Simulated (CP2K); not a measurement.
# Near-edge X-ray absorption of 1,3,4-oxadiazole by TDDFT, part 2 of 3

Aim: the absorption lines of gas-phase 1,3,4-oxadiazole (C K and N K edges), atom by atom, and how they depend on functional, basis and the core-level correction.

CP2K 2026.2; core excitations of 1,3,4-oxadiazole by linear-response TDDFT with core-valence separation.

So far. Step 2 (Relaxing the start structure): The optimisation converged. Bond lengths (Å): C1–N2 1.296, C1–O5 1.371, N2–N3 1.411, N3–C4 1.297, C4–O5 1.372, C–H 1.083. Step 4 (GW2X correction, C K edge): Against PBEh(45%) in aug-cc-pVDZ, the leading line moves by +6.18 eV, to 289.15 eV.

### Step 5. N K edge, PBEh(45%), aug-cc-pVDZ

Level of this step: core excitations by linear-response TDDFT with core-valence separation, all-electron GAPW, PBEh(45%) (CP2K).

One atom of each bonding pattern is excited: N2 (bonded to C and N), counted 2 times.

run.inp reads:

```
&GLOBAL
  PROJECT mol
  RUN_TYPE ENERGY
  PRINT_LEVEL LOW
  PREFERRED_DIAG_LIBRARY SCALAPACK
&END GLOBAL
&FORCE_EVAL
  &DFT
    BASIS_SET_FILE_NAME EMSL_BASIS_SETS
    POTENTIAL_FILE_NAME POTENTIAL
    AUTO_BASIS RI_XAS MEDIUM
    CHARGE 0
    &MGRID
      CUTOFF 300
      REL_CUTOFF 50
      NGRIDS 5
    &END MGRID
    &QS
      METHOD GAPW
    &END QS
    &POISSON
      PERIODIC NONE
      PSOLVER WAVELET
    &END POISSON
    &SCF
      SCF_GUESS RESTART
      EPS_SCF 1.0E-07
      MAX_SCF 60
    &END SCF
    &XC
      &XC_FUNCTIONAL
        &HYB_GGA_XC_PBEH
          _BETA 0.45
        &END HYB_GGA_XC_PBEH
      &END XC_FUNCTIONAL
      &HF
        FRACTION 0.45
        &MEMORY
          MAX_MEMORY 3600
        &END MEMORY
      &END HF
    &END XC
    &XAS_TDP
      &DONOR_STATES
        DEFINE_EXCITED BY_INDEX
        ATOM_LIST 2
        STATE_TYPES 1s
        N_SEARCH 5
        LOCALIZE
      &END DONOR_STATES
      TAMM_DANCOFF T
      N_EXCITED 30
      GRID N 150 200
      &KERNEL
        RI_REGION 3
        &XC_FUNCTIONAL
          &HYB_GGA_XC_PBEH
            _BETA 0.45
          &END HYB_GGA_XC_PBEH
        &END XC_FUNCTIONAL
        &EXACT_EXCHANGE
          FRACTION 0.45
        &END EXACT_EXCHANGE
      &END KERNEL
    &END XAS_TDP
    &LOCALIZE
    &END LOCALIZE
  &END DFT
  &SUBSYS
    &CELL
      ABC 13 13 13
      PERIODIC NONE
    &END CELL
    &TOPOLOGY
      &CENTER_COORDINATES
      &END CENTER_COORDINATES
    &END TOPOLOGY
    &COORD
      C    -1.061512    0.092069    0.043949
      N    -0.657716   -1.064780    0.466743
      N     0.749179   -1.049427    0.357044
      C     1.052475    0.116237   -0.124295
      O    -0.039512    0.913760   -0.355484
      H    -2.073410    0.472132   -0.029204
      H     2.030496    0.520010   -0.358754
    &END COORD
    &KIND C
      BASIS_SET aug-cc-pVDZ
      POTENTIAL ALL
    &END KIND
    &KIND N
      BASIS_SET aug-cc-pVDZ
      POTENTIAL ALL
    &END KIND
    &KIND O
      BASIS_SET aug-cc-pVDZ
      POTENTIAL ALL
    &END KIND
    &KIND H
      BASIS_SET aug-cc-pVDZ
      POTENTIAL ALL
    &END KIND
  &END SUBSYS
&END FORCE_EVAL
```

Started as:

```bash
$ OMP_NUM_THREADS=2 cp2k.psmp -i run.inp -o run.out
```

Numbers of over 12 decimals in the logs are rounded to 6 here.

Log:

```text
 [... SCF ...]
 Total energy:                                              -261.846905
 [...]
  # Start of calculations for donor state of type 1s for atom   2 of kind N
    The following localized MO(s) have been associated with the donor state(s)
    based on the overlap with the components of a minimal STO basis:
                                             Spin   MO index     overlap(sum)
                                                1          3          0.99299
    The next best overlap for spin 1 is 0.00000 for MO with index    1
    Mulliken population analysis retricted to the associated MO(s) yields:
                                                  Spin  MO index     charge
                                                     1         3      0.993
    Calculations done:
    First singlet XAS excitation energy (eV):                395.900484
  !===========================================================================!
  !     End of TDDFPT driven X-rays absorption spectroscopy calculations      !
  !===========================================================================!
 ENERGY| Total FORCE_EVAL ( QS ) energy [hartree]           -261.846905
```

The job ended after 12 s (2 threads of Arm Neoverse V2, shared host; peak memory 1.4 GiB; 19 s of CPU time).

133 basis functions. The leading line of an atom is its first one with 35 % of the strongest within 2.5 eV of its lowest line over the strength cut. The first lines with a strength over 0.0015, states within 0.01 eV together:

```
                           atom  energy (eV)  states  strength, one atom
N2 (bonded to C and N), 2 alike       395.90       1              0.0540
                                      398.90       1              0.0024
                                      400.14       1              0.0388
                                      400.87       1              0.0019
                                      401.34       1              0.0029
                                      402.36       1              0.0078
                                      402.95       1              0.0035
```

On this uncorrected scale the thresholds (GW2X ionisation energy less its shift, from the run below) lie at N2 401.8 eV; lines above them are discretised continuum.

Broadened with Gaussians of full width 0.5 eV, alike atoms added (oscillator strength per eV; rows of zeros left out):

```
E (eV)    sum
395.25  0.002
395.50  0.034
395.75  0.158
396.00  0.181
396.25  0.052
396.50  0.004
398.50  0.002
398.75  0.007
399.00  0.008
399.25  0.002
399.50  0.002
399.75  0.028
400.00  0.121
400.25  0.131
400.50  0.038
400.75  0.009
401.00  0.011
401.25  0.016
401.50  0.012
401.75  0.003
402.00  0.007
402.25  0.026
402.50  0.025
402.75  0.015
403.00  0.019
403.25  0.014
403.50  0.014
403.75  0.016
404.00  0.017
404.25  0.027
404.50  0.028
404.75  0.020
405.00  0.022
405.25  0.031
405.50  0.016
405.75  0.004
406.00  0.005
406.25  0.007
406.50  0.014
406.75  0.033
407.00  0.040
407.25  0.038
407.50  0.019
407.75  0.006
408.00  0.020
408.25  0.043
408.50  0.025
408.75  0.013
409.00  0.034
409.25  0.041
```

### Step 6. GW2X correction, N K edge

Changed: GW2X switched on. The orbitals of the earlier run with this functional and basis are copied in, so most of the SCF is skipped.

Changes to run.inp since step 5:

```diff
@@ -64,2 +64,4 @@
       &END KERNEL
+      &GW2X
+      &END GW2X
     &END XAS_TDP
```

Log:

```text
 [... SCF ...]
 Total energy:                                              -261.846905
 [...]
  # Start of calculations for donor state of type 1s for atom   2 of kind N
    The following localized MO(s) have been associated with the donor state(s)
    based on the overlap with the components of a minimal STO basis:
                                             Spin   MO index     overlap(sum)
                                                1          3          0.99299
[...]
4                        0.000031
      Final GW2X shift for this donor MO (eV):   5.223704
    Calculations done:
    First singlet XAS excitation energy (eV):                401.124188
    Ionization potentials for XPS (GW2X):                    406.991679
  !===========================================================================!
  !     End of TDDFPT driven X-rays absorption spectroscopy calculations      !
  !===========================================================================!
 ENERGY| Total FORCE_EVAL ( QS ) energy [hartree]           -260.632742
```

Wall time 13 s (2 threads); peak memory 1.4 GiB.

The closing ENERGY line (-260.633 Ha) differs from the SCF total energy (-261.847 Ha); it is printed after the GW2X step and isn't used here.

Against PBEh(45%) in aug-cc-pVDZ, the leading line moves by +5.22 eV, to 401.12 eV.

```
atom  GW2X shift (eV)  core ionisation energy (eV)  leading line (eV)  term value (eV)
  N2             5.22                       406.99             401.12             5.87
```

### Step 7. Another functional, C K edge

Changed: functional from PBEh(45%) to PBE0.

run.inp reads:

```
&GLOBAL
  PROJECT mol
  RUN_TYPE ENERGY
  PRINT_LEVEL LOW
  PREFERRED_DIAG_LIBRARY SCALAPACK
&END GLOBAL
&FORCE_EVAL
  &DFT
    BASIS_SET_FILE_NAME EMSL_BASIS_SETS
    POTENTIAL_FILE_NAME POTENTIAL
    AUTO_BASIS RI_XAS MEDIUM
    CHARGE 0
    &MGRID
      CUTOFF 300
      REL_CUTOFF 50
      NGRIDS 5
    &END MGRID
    &QS
      METHOD GAPW
    &END QS
    &POISSON
      PERIODIC NONE
      PSOLVER WAVELET
    &END POISSON
    &SCF
      SCF_GUESS ATOMIC
      EPS_SCF 1.0E-07
      MAX_SCF 60
    &END SCF
    &XC
      &XC_FUNCTIONAL
        &HYB_GGA_XC_PBEH
        &END HYB_GGA_XC_PBEH
      &END XC_FUNCTIONAL
      &HF
        FRACTION 0.25
        &MEMORY
          MAX_MEMORY 3600
        &END MEMORY
      &END HF
    &END XC
    &XAS_TDP
      &DONOR_STATES
        DEFINE_EXCITED BY_INDEX
        ATOM_LIST 1
        STATE_TYPES 1s
        N_SEARCH 5
        LOCALIZE
      &END DONOR_STATES
      TAMM_DANCOFF T
      N_EXCITED 30
      GRID C 150 200
      &KERNEL
        RI_REGION 3
        &XC_FUNCTIONAL
          &HYB_GGA_XC_PBEH
          &END HYB_GGA_XC_PBEH
        &END XC_FUNCTIONAL
        &EXACT_EXCHANGE
          FRACTION 0.25
        &END EXACT_EXCHANGE
      &END KERNEL
    &END XAS_TDP
    &LOCALIZE
    &END LOCALIZE
  &END DFT
  &SUBSYS
    &CELL
      ABC 13 13 13
      PERIODIC NONE
    &END CELL
    &TOPOLOGY
      &CENTER_COORDINATES
      &END CENTER_COORDINATES
    &END TOPOLOGY
    &COORD
      C    -1.061512    0.092069    0.043949
      N    -0.657716   -1.064780    0.466743
      N     0.749179   -1.049427    0.357044
      C     1.052475    0.116237   -0.124295
      O    -0.039512    0.913760   -0.355484
      H    -2.073410    0.472132   -0.029204
      H     2.030496    0.520010   -0.358754
    &END COORD
    &KIND C
      BASIS_SET aug-cc-pVDZ
      POTENTIAL ALL
    &END KIND
    &KIND N
      BASIS_SET aug-cc-pVDZ
      POTENTIAL ALL
    &END KIND
    &KIND O
      BASIS_SET aug-cc-pVDZ
      POTENTIAL ALL
    &END KIND
    &KIND H
      BASIS_SET aug-cc-pVDZ
      POTENTIAL ALL
    &END KIND
  &END SUBSYS
&END FORCE_EVAL
```

Log:

```text
 [... SCF ...]
 Total energy:                                              -261.846705
 [...]
  # Start of calculations for donor state of type 1s for atom   1 of kind C
    The following localized MO(s) have been associated with the donor state(s)
    based on the overlap with the components of a minimal STO basis:
                                             Spin   MO index     overlap(sum)
                                                1          5          0.99944
    The next best overlap for spin 1 is 0.00000 for MO with index    1
    Mulliken population analysis retricted to the associated MO(s) yields:
                                                  Spin  MO index     charge
                                                     1         5      1.000
    Calculations done:
    First singlet XAS excitation energy (eV):                277.702635
  !===========================================================================!
  !     End of TDDFPT driven X-rays absorption spectroscopy calculations      !
  !===========================================================================!
 ENERGY| Total FORCE_EVAL ( QS ) energy [hartree]           -261.846705
```

Wall time 39 s (2 threads); peak memory 1.4 GiB; 63 s of CPU time.

Against PBEh(45%) in aug-cc-pVDZ, the leading line moves by -5.27 eV, to 277.70 eV; the strength of C1's goes from 0.0607 to 0.0477. The next line of C1 over the strength cut lies 2.13 eV higher, against 3.83.

### Step 8. Another functional, N K edge

Changed: functional from PBEh(45%) to BHandHLYP.

Changes to run.inp since step 5:

```diff
@@ -25,3 +25,3 @@
     &SCF
-      SCF_GUESS RESTART
+      SCF_GUESS ATOMIC
       EPS_SCF 1.0E-07
@@ -31,8 +31,7 @@
       &XC_FUNCTIONAL
-        &HYB_GGA_XC_PBEH
-          _BETA 0.45
-        &END HYB_GGA_XC_PBEH
+        &HYB_GGA_XC_BHANDHLYP
+        &END HYB_GGA_XC_BHANDHLYP
       &END XC_FUNCTIONAL
       &HF
-        FRACTION 0.45
+        FRACTION 0.5
         &MEMORY
@@ -56,8 +55,7 @@
         &XC_FUNCTIONAL
-          &HYB_GGA_XC_PBEH
-            _BETA 0.45
-          &END HYB_GGA_XC_PBEH
+          &HYB_GGA_XC_BHANDHLYP
+          &END HYB_GGA_XC_BHANDHLYP
         &END XC_FUNCTIONAL
         &EXACT_EXCHANGE
-          FRACTION 0.45
+          FRACTION 0.5
         &END EXACT_EXCHANGE
```

Log:

```text
 [... SCF ...]
 Total energy:                                              -261.980328
 [...]
  # Start of calculations for donor state of type 1s for atom   2 of kind N
    The following localized MO(s) have been associated with the donor state(s)
    based on the overlap with the components of a minimal STO basis:
                                             Spin   MO index     overlap(sum)
                                                1          3          0.99297
    The next best overlap for spin 1 is 0.00000 for MO with index    1
    Mulliken population analysis retricted to the associated MO(s) yields:
                                                  Spin  MO index     charge
                                                     1         3      0.993
    Calculations done:
    First singlet XAS excitation energy (eV):                398.121149
  !===========================================================================!
  !     End of TDDFPT driven X-rays absorption spectroscopy calculations      !
  !===========================================================================!
 ENERGY| Total FORCE_EVAL ( QS ) energy [hartree]           -261.980328
```

It took 42 s on 2 threads; peak memory 1.4 GiB; 68 s of CPU time.

Against PBEh(45%) in aug-cc-pVDZ, the leading line moves by +2.22 eV, to 398.12 eV; the strength of N2's goes from 0.0540 to 0.0566. The next line of N2 over the strength cut lies 3.41 eV higher, against 3.00.

### Step 9. GW2X on another functional, C K edge

Changed: functional from PBEh(45%) to PBE0 and GW2X switched on. The orbitals of the earlier run with this functional and basis are copied in, so most of the SCF is skipped.

run.inp reads:

```
&GLOBAL
  PROJECT mol
  RUN_TYPE ENERGY
  PRINT_LEVEL LOW
  PREFERRED_DIAG_LIBRARY SCALAPACK
&END GLOBAL
&FORCE_EVAL
  &DFT
    BASIS_SET_FILE_NAME EMSL_BASIS_SETS
    POTENTIAL_FILE_NAME POTENTIAL
    AUTO_BASIS RI_XAS MEDIUM
    CHARGE 0
    &MGRID
      CUTOFF 300
      REL_CUTOFF 50
      NGRIDS 5
    &END MGRID
    &QS
      METHOD GAPW
    &END QS
    &POISSON
      PERIODIC NONE
      PSOLVER WAVELET
    &END POISSON
    &SCF
      SCF_GUESS RESTART
      EPS_SCF 1.0E-07
      MAX_SCF 60
    &END SCF
    &XC
      &XC_FUNCTIONAL
        &HYB_GGA_XC_PBEH
        &END HYB_GGA_XC_PBEH
      &END XC_FUNCTIONAL
      &HF
        FRACTION 0.25
        &MEMORY
          MAX_MEMORY 3600
        &END MEMORY
      &END HF
    &END XC
    &XAS_TDP
      &DONOR_STATES
        DEFINE_EXCITED BY_INDEX
        ATOM_LIST 1
        STATE_TYPES 1s
        N_SEARCH 5
        LOCALIZE
      &END DONOR_STATES
      TAMM_DANCOFF T
      N_EXCITED 30
      GRID C 150 200
      &KERNEL
        RI_REGION 3
        &XC_FUNCTIONAL
          &HYB_GGA_XC_PBEH
          &END HYB_GGA_XC_PBEH
        &END XC_FUNCTIONAL
        &EXACT_EXCHANGE
          FRACTION 0.25
        &END EXACT_EXCHANGE
      &END KERNEL
      &GW2X
      &END GW2X
    &END XAS_TDP
    &LOCALIZE
    &END LOCALIZE
  &END DFT
  &SUBSYS
    &CELL
      ABC 13 13 13
      PERIODIC NONE
    &END CELL
    &TOPOLOGY
      &CENTER_COORDINATES
      &END CENTER_COORDINATES
    &END TOPOLOGY
    &COORD
      C    -1.061512    0.092069    0.043949
      N    -0.657716   -1.064780    0.466743
      N     0.749179   -1.049427    0.357044
      C     1.052475    0.116237   -0.124295
      O    -0.039512    0.913760   -0.355484
      H    -2.073410    0.472132   -0.029204
      H     2.030496    0.520010   -0.358754
    &END COORD
    &KIND C
      BASIS_SET aug-cc-pVDZ
      POTENTIAL ALL
    &END KIND
    &KIND N
      BASIS_SET aug-cc-pVDZ
      POTENTIAL ALL
    &END KIND
    &KIND O
      BASIS_SET aug-cc-pVDZ
      POTENTIAL ALL
    &END KIND
    &KIND H
      BASIS_SET aug-cc-pVDZ
      POTENTIAL ALL
    &END KIND
  &END SUBSYS
&END FORCE_EVAL
```

Log:

```text
 [... SCF ...]
 Total energy:                                              -261.846705
 [...]
  # Start of calculations for donor state of type 1s for atom   1 of kind C
    The following localized MO(s) have been associated with the donor state(s)
    based on the overlap with the components of a minimal STO basis:
                                             Spin   MO index     overlap(sum)
                                                1          5          0.99944
[...]
4                        0.000002
      Final GW2X shift for this donor MO (eV):  13.315847
    Calculations done:
    First singlet XAS excitation energy (eV):                291.018484
    Ionization potentials for XPS (GW2X):                    294.883262
  !===========================================================================!
  !     End of TDDFPT driven X-rays absorption spectroscopy calculations      !
  !===========================================================================!
 ENERGY| Total FORCE_EVAL ( QS ) energy [hartree]           -260.620577
```

Elapsed: 13 s, on 2 threads; peak memory 1.4 GiB.

The closing ENERGY line (-260.621 Ha) differs from the SCF total energy (-261.847 Ha); it is printed after the GW2X step and isn't used here.

Against PBEh(45%) in aug-cc-pVDZ, the leading line moves by +8.05 eV, to 291.02 eV. The next line of C1 over the strength cut lies 2.12 eV higher, against 3.83.

```
atom  GW2X shift (eV)  core ionisation energy (eV)  leading line (eV)  term value (eV)
  C1            13.32                       294.88             291.02             3.86
```

[end of part 2 of 3]

[Banner, clock and machine lines of the logs are left out without a mark of their own.]

[Logs are printed without paths, hosts, clocks, repeated set-up lines and the standing remarks that a program may print on its own settings, such as how far it seeks lower states.]

[Hosts, paths, dates, database ids (printed as entryN), source tags and the programs' standing remarks are cut or masked in the printed files.]
